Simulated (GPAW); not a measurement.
# Work function of 1T-MnSTe monolayer at several levels, part 2 of 3

Wanted: work functions and dipole of 1T-MnSTe monolayer, with the cost of each level.

GPAW 26.7.0; GPAW, PAW setups; layer in a repeated cell with vacuum, relaxation of atoms and in-plane cell (the session's first sound run).

So far, upper work function (eV): step 3 (the slab's potential) 5.53.

## 4. Self-consistent run: xc = "RPBE"

Level of this step: GPAW, PAW setups; slab in vacuum (GPAW).

The same geometry under RPBE, to see how far the functional moves the levels against the vacuum.

run.py reads:

```python
import json
import numpy as np
from ase import Atoms
from gpaw import GPAW, PW

slab = Atoms(
    ['Te', 'Mn', 'S'],
    positions=[
        [1.77321, 1.02377, 9.00000],
        [0.00000, -0.00000, 10.73927],
        [-0.00000, 2.04753, 11.88727]],
    cell=[[3.54642, 0.0, 0.0], [-1.77321, 3.0713, 0.0], [0.0, 0.0, 20.8873]],
    pbc=[True, True, False],
    magmoms=[0.0, 4.0, 0.0])

slab.calc = GPAW(mode=PW(400), xc='RPBE', kpts={'size': (9, 9, 1), 'gamma': True},
                 occupations={'name': 'fermi-dirac', 'width': 0.05}, nbands='160%',
                 convergence={'density': 1e-05}, maxiter=200,
                 poissonsolver={'dipolelayer': 'xy'},
                 symmetry={'tolerance': 1e-3}, txt='slab.txt')
result = {}
energy = slab.get_potential_energy()
fermi = slab.calc.get_fermi_level()
v = slab.calc.get_electrostatic_potential().mean((0, 1)) - fermi
n = slab.calc.get_pseudo_density().mean((0, 1))
L = slab.cell[2, 2]
z = np.arange(len(v)) * L / len(v)
low, high = slab.positions[:, 2].min(), slab.positions[:, 2].max()
below, above = np.interp([low - 6.8, high + 6.8], z, v)
slopes = [np.interp(x, z, np.gradient(v, z)) for x in (low - 6.8, high + 6.8)]
eps = np.array([[slab.calc.get_eigenvalues(k, s) for k in range(len(slab.calc.get_ibz_k_points()))]
                for s in range(slab.calc.get_number_of_spins())]) - fermi
top, bottom = eps[eps < 0].max(), eps[eps > 0].min()
dipole = slab.get_dipole_moment()[2]
print(f'energy {energy:.4f} eV, Fermi level {fermi:.4f} eV, dipole {dipole:.5f} e A')
print(f'potential 6.8 A off the faces, from the Fermi level: lower {below:.4f} eV, upper {above:.4f} eV')
print(f'slope of the potential there: lower {slopes[0]:.5f}, upper {slopes[1]:.5f} eV/A')
print(f'nearest levels on the mesh: {top:.4f} and {bottom:.4f} eV')
print('magnetic moment', round(slab.get_magnetic_moment(), 3))
result.update(energy=energy, fermi=fermi, dipole=dipole, below=below, above=above, slopes=slopes, edges=[top, bottom],
              z=z.tolist(), v=v.tolist(), n=n.tolist(), positions=slab.positions.tolist(),
              forces=slab.get_forces(apply_constraint=False).tolist(), moments=slab.get_magnetic_moments().tolist())
json.dump(result, open('result.json', 'w'))
```

Command:

```bash
OMP_NUM_THREADS=1 OPENBLAS_NUM_THREADS=1 python run.py
```

The log of the run:

```text
energy -17.0612 eV, Fermi level -1.6147 eV, dipole -0.06775 e A
potential 6.8 A off the faces, from the Fermi level: lower 4.3467 eV, upper 5.4666 eV
slope of the potential there: lower 0.00007, upper -0.00006 eV/A
nearest levels on the mesh: -0.0293 and 0.0889 eV
magnetic moment 3.045
```

It took 78 s on 1 thread of Arm Neoverse V1, shared host; peak memory 0.26 GiB.

This step gave:

- dipole along the normal: -0.06775 e·Å
- levels nearest the Fermi level on the mesh: -0.02929, 0.08893 eV from the Fermi level
- upper work function: 5.467 eV
- lower work function: 4.347 eV
- site moments: -0.09016, 3.004, -0.01002 μB
- sum of the site moments: 2.904 μB

Table of electrostatic potential energy of an electron (without an applied field's), less the Fermi level, planar mean by z:

```
z (Å)  electrostatic potential energy of an electron (without an applied field's), less the Fermi level, planar mean (eV)
  0.0                                                                                                                4.91
  0.5                                                                                                                4.35
  1.0                                                                                                                4.35
  1.5                                                                                                                4.35
  2.0                                                                                                                4.35
  2.5                                                                                                                4.35
  3.0                                                                                                                4.35
  3.5                                                                                                                4.35
  4.0                                                                                                                4.35
  4.5                                                                                                                4.35
  5.0                                                                                                                4.35
  5.5                                                                                                                4.34
  6.0                                                                                                                4.33
  6.5                                                                                                                4.28
  7.0                                                                                                                4.09
  7.5                                                                                                                3.33
  8.0                                                                                                               0.379
  8.5                                                                                                               -9.47
  9.0                                                                                                               -20.8
  9.5                                                                                                               -10.3
 10.0                                                                                                               -3.78
 10.5                                                                                                               -8.64
 11.0                                                                                                               -9.27
 11.5                                                                                                               -9.56
 12.0                                                                                                               -13.6
 12.5                                                                                                              -0.619
 13.0                                                                                                                4.15
 13.5                                                                                                                5.18
 14.0                                                                                                                5.40
 14.5                                                                                                                5.45
 15.0                                                                                                                5.46
 15.5                                                                                                                5.47
 16.0                                                                                                                5.47
 16.5                                                                                                                5.47
 17.0                                                                                                                5.47
 17.5                                                                                                                5.47
 18.0                                                                                                                5.47
 18.5                                                                                                                5.47
 19.0                                                                                                                5.47
 19.5                                                                                                                5.47
 20.0                                                                                                                5.47
 20.5                                                                                                                5.43
```

Pseudo valence density, planar mean against z:

z (Å), pseudo valence density, planar mean (e/Å³) and a bar:
```
        5       0.00 
        6       0.00 
        7       0.01 
        8       0.15 ####
        9       0.12 ###
       10       0.34 ########
       11       1.23 ##############################
       12       0.34 ########
       13       0.07 ##
       14       0.00 
       15       0.00 
       16       0.00
```

Force by atom:

```
atom  x (eV/Å)  y (eV/Å)  z (eV/Å)   size
 Te1     0.000     0.000    -0.241  0.241
 Mn2     0.000     0.000    -0.041  0.041
  S3     0.000     0.000     0.283  0.283
```

The upper face's work function is 5.467 eV, against 5.529 eV in the first plane-wave PBE run at this geometry.

## 5. Self-consistent run: xc = "vdW-DF2"

The same geometry under vdW-DF2, to see how far the functional moves the levels against the vacuum (the van der Waals functionals take revPBE setups).

run.py: that of step 4 with these lines changed.

```diff
@@ -15,3 +15,3 @@
 
-slab.calc = GPAW(mode=PW(400), xc='RPBE', kpts={'size': (9, 9, 1), 'gamma': True},
+slab.calc = GPAW(mode=PW(400), xc='vdW-DF2', kpts={'size': (9, 9, 1), 'gamma': True},
                  occupations={'name': 'fermi-dirac', 'width': 0.05}, nbands='160%',
```

The log of the run:

```text
energy -195.2541 eV, Fermi level -1.9011 eV, dipole -0.07042 e A
potential 6.8 A off the faces, from the Fermi level: lower 4.7061 eV, upper 5.8705 eV
slope of the potential there: lower 0.00005, upper -0.00005 eV/A
nearest levels on the mesh: -0.0923 and 0.0318 eV
magnetic moment 2.893
```

It took 92 s on 1 thread; peak memory 0.43 GiB.

Numbers from this step:

```yaml
dipole_along_the_normal: -0.07042 e·Å
levels_nearest_the_fermi_level_on_the_mesh: -0.09228, 0.03177 eV from the Fermi level
upper_work_function: 5.870 eV
lower_work_function: 4.706 eV
site_moments: -0.03483, 2.732, 0.02301 μB
sum_of_the_site_moments: 2.720 μB
```

The upper face's work function is 5.870 eV, against 5.529 eV in the first plane-wave PBE run at this geometry.

## 6. Self-consistent run: xc = "revPBE"

The same geometry under revPBE, to see how far the functional moves the levels against the vacuum.

run.py: that of step 5 with these lines changed.

```diff
@@ -15,3 +15,3 @@
 
-slab.calc = GPAW(mode=PW(400), xc='vdW-DF2', kpts={'size': (9, 9, 1), 'gamma': True},
+slab.calc = GPAW(mode=PW(400), xc='revPBE', kpts={'size': (9, 9, 1), 'gamma': True},
                  occupations={'name': 'fermi-dirac', 'width': 0.05}, nbands='160%',
```

The log of the run:

```text
energy -17.1970 eV, Fermi level -1.6177 eV, dipole -0.06706 e A
potential 6.8 A off the faces, from the Fermi level: lower 4.3472 eV, upper 5.4557 eV
slope of the potential there: lower 0.00007, upper -0.00006 eV/A
nearest levels on the mesh: -0.0279 and 0.0898 eV
magnetic moment 3.042
```

Elapsed: 77 s, on 1 thread; peak memory 0.26 GiB.

This step gave:

* dipole along the normal: -0.06706 e·Å
* levels nearest the Fermi level on the mesh: -0.02788, 0.08983 eV from the Fermi level
* upper work function: 5.456 eV
* lower work function: 4.347 eV
* site moments: -0.08686, 2.992, -0.007701 μB
* sum of the site moments: 2.897 μB

Table of electrostatic potential energy of an electron (without an applied field's), less the Fermi level, planar mean by z:

```
z (Å)  electrostatic potential energy of an electron (without an applied field's), less the Fermi level, planar mean (eV)
  0.0                                                                                                                4.90
  0.5                                                                                                                4.35
  1.0                                                                                                                4.35
  1.5                                                                                                                4.35
  2.0                                                                                                                4.35
  2.5                                                                                                                4.35
  3.0                                                                                                                4.35
  3.5                                                                                                                4.35
  4.0                                                                                                                4.35
  4.5                                                                                                                4.35
  5.0                                                                                                                4.35
  5.5                                                                                                                4.34
  6.0                                                                                                                4.33
  6.5                                                                                                                4.28
  7.0                                                                                                                4.10
  7.5                                                                                                                3.35
  8.0                                                                                                               0.400
  8.5                                                                                                               -9.45
  9.0                                                                                                               -20.8
  9.5                                                                                                               -10.3
 10.0                                                                                                               -3.75
 10.5                                                                                                               -8.61
 11.0                                                                                                               -9.24
 11.5                                                                                                               -9.53
 12.0                                                                                                               -13.6
 12.5                                                                                                              -0.606
 13.0                                                                                                                4.16
 13.5                                                                                                                5.18
 14.0                                                                                                                5.40
 14.5                                                                                                                5.44
 15.0                                                                                                                5.45
 15.5                                                                                                                5.46
 16.0                                                                                                                5.46
 16.5                                                                                                                5.46
 17.0                                                                                                                5.46
 17.5                                                                                                                5.46
 18.0                                                                                                                5.46
 18.5                                                                                                                5.46
 19.0                                                                                                                5.46
 19.5                                                                                                                5.46
 20.0                                                                                                                5.46
 20.5                                                                                                                5.42
```

The upper face's work function is 5.456 eV, against 5.529 eV in the first plane-wave PBE run at this geometry.

## 7. OptPBE vdW: xc = "optPBE-vdW"

The same geometry under optPBE-vdW, to see how far the functional moves the levels against the vacuum (the van der Waals functionals take revPBE setups).

run.py: that of step 6 with these lines changed.

```diff
@@ -15,3 +15,3 @@
 
-slab.calc = GPAW(mode=PW(400), xc='revPBE', kpts={'size': (9, 9, 1), 'gamma': True},
+slab.calc = GPAW(mode=PW(400), xc='optPBE-vdW', kpts={'size': (9, 9, 1), 'gamma': True},
                  occupations={'name': 'fermi-dirac', 'width': 0.05}, nbands='160%',
```

The log of the run:

```text
energy -47.4851 eV, Fermi level -1.8609 eV, dipole -0.06705 e A
potential 6.8 A off the faces, from the Fermi level: lower 4.6449 eV, upper 5.7533 eV
slope of the potential there: lower 0.00007, upper -0.00005 eV/A
nearest levels on the mesh: -0.0037 and 0.1083 eV
magnetic moment 3.005
```

It took 95 s on 1 thread; peak memory 0.43 GiB.

Numbers from this step:

- dipole along the normal: -0.06705 e·Å
- levels nearest the Fermi level on the mesh: -0.003745, 0.1083 eV from the Fermi level
- upper work function: 5.753 eV
- lower work function: 4.645 eV
- site moments: -0.07025, 2.910, 0.006714 μB
- sum of the site moments: 2.846 μB

The upper face's work function is 5.753 eV, against 5.529 eV in the first plane-wave PBE run at this geometry.

## 8. Self-consistent run: xc = "LDA"

The same geometry under LDA, to see how far the functional moves the levels against the vacuum.

run.py: that of step 7 with these lines changed.

```diff
@@ -15,3 +15,3 @@
 
-slab.calc = GPAW(mode=PW(400), xc='optPBE-vdW', kpts={'size': (9, 9, 1), 'gamma': True},
+slab.calc = GPAW(mode=PW(400), xc='LDA', kpts={'size': (9, 9, 1), 'gamma': True},
                  occupations={'name': 'fermi-dirac', 'width': 0.05}, nbands='160%',
```

The log of the run:

```text
energy -19.9716 eV, Fermi level -1.9595 eV, dipole -0.06141 e A
potential 6.8 A off the faces, from the Fermi level: lower 4.7196 eV, upper 5.7342 eV
slope of the potential there: lower 0.00007, upper -0.00006 eV/A
nearest levels on the mesh: -0.0248 and 0.0146 eV
magnetic moment 2.873
```

Elapsed: 70 s, on 1 thread; peak memory 0.25 GiB.

This step gave:

```
dipole along the normal                    : -0.06141 e·Å
levels nearest the Fermi level on the mesh : -0.02476, 0.01457 eV from the Fermi level
upper work function                        : 5.734 eV
lower work function                        : 4.720 eV
site moments                               : -0.05864, 2.761, 0.004427 μB
sum of the site moments                    : 2.707 μB
```

The upper face's work function is 5.734 eV, against 5.529 eV in the first plane-wave PBE run at this geometry.

(Part 2 of 3 ends here.)

[Logs are printed without paths, hosts, clocks, repeated set-up lines and the standing remarks that a program may print on its own settings, such as how far it seeks lower states.]

[Hosts, paths, dates, database ids (printed as entryN), source tags and the programs' standing remarks are cut or masked in the printed files.]
